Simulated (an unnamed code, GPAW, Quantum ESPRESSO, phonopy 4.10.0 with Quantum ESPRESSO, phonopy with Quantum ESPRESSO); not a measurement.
## Sr3Si (Pm-3m): zone-centre modes from displaced atoms: force constants by phonopy, Quantum ESPRESSO PBE (own cell)

phonopy 4.10.0 with Quantum ESPRESSO 7.5; DFT PBE, scalar-relativistic, plane waves, SSSP efficiency pseudopotentials.

The structure was built from a prototype and need not be the compound's stable phase.

Symmetry: Pm-3m, No. 221, cubic system. The conventional cell has a = 5.193 Å, b = 5.193 Å, c = 5.193 Å, α = 90.00°, β = 90.00°, γ = 90.00°. Nearest to Si lie 12 Sr at 3.67 Å. Nearest to Sr lie 8 Sr at 3.67 Å and 4 Si at 3.67 Å. Farther neighbours are not listed.

Numbers from this step:

```yaml
highest_optical_zone_centre_mode_no_lo_to_term: 155 cm⁻¹
lowest_optical_zone_centre_mode: 48.61 cm⁻¹
```

No LO-TO term; unit eigenvectors of the mass-weighted matrix. Modes at Γ, with each element's share of the kinetic energy:

```
mode  frequency (cm⁻¹)  symmetry  Si %  Sr %
   1               0.0       T1u    10    90
   2               0.0       T1u    10    90
   3               0.0       T1u    10    90
   4              48.6       T2u     0   100
   5              48.6       T2u     0   100
   6              48.6       T2u     0   100
   7              53.4       T1u    82    18
   8              53.4       T1u    82    18
   9              53.4       T1u    82    18
  10             155.0       T1u     8    92
  11             155.0       T1u     8    92
  12             155.0       T1u     8    92
```

Displacements in mode 4 (48.6 cm⁻¹), the largest set to 1:
```
Si1  0.00  0.00  0.00
Sr2  0.00  0.00 -1.00
Sr3  0.02  0.00  1.00
Sr4 -0.02  0.00  0.00
```

Displacements in mode 11 (155.0 cm⁻¹), the largest set to 1:
```
Si1  0.00  0.55 -0.62
Sr2  0.00  0.36 -0.40
Sr3  0.00 -0.90 -0.40
Sr4  0.00  0.36  1.00
```

The lowest optical mode at Γ lies at 49 cm⁻¹.

**Question.** Which input gives these results?

The system, level and task follow from the heading and the kind of results. Meshes, cutoffs and thresholds can't be read from the results; these are the ones that the run used.

Input file phonons.py:

```python
import numpy as np
import phonopy

ph = phonopy.load('phonopy_disp.yaml', produce_fc=False, is_nac=False)
f = np.load('forces.npy')
ph.forces = f - f.mean(axis=1, keepdims=True)
ph.produce_force_constants()
ph.symmetrize_force_constants()
ph.run_qpoints([[0, 0, 0]])
print('THz', np.round(ph.qpoints.frequencies[0], 3))
ph.set_irreps([0, 0, 0], degeneracy_tolerance=0.05)
ph.show_irreps()
```

Launch:

```sh
$ python phonons.py
```

The run (Quantum ESPRESSO, forces on displaced supercells, PBE, Sr3Si, 4 atoms, k-mesh 8×8×8, supercell 1×1×1) took 2.7 min on 4 threads of Arm Neoverse V2, shared host.

[Host names and launcher messages were left out of these logs when they were recorded.]

[Logs are printed without paths, hosts, clocks, repeated set-up lines and the standing remarks that a program may print on its own settings, such as how far it seeks lower states.]

[Hosts, paths, dates, database ids (printed as entryN), source tags and the programs' standing remarks are cut or masked in the printed files.]
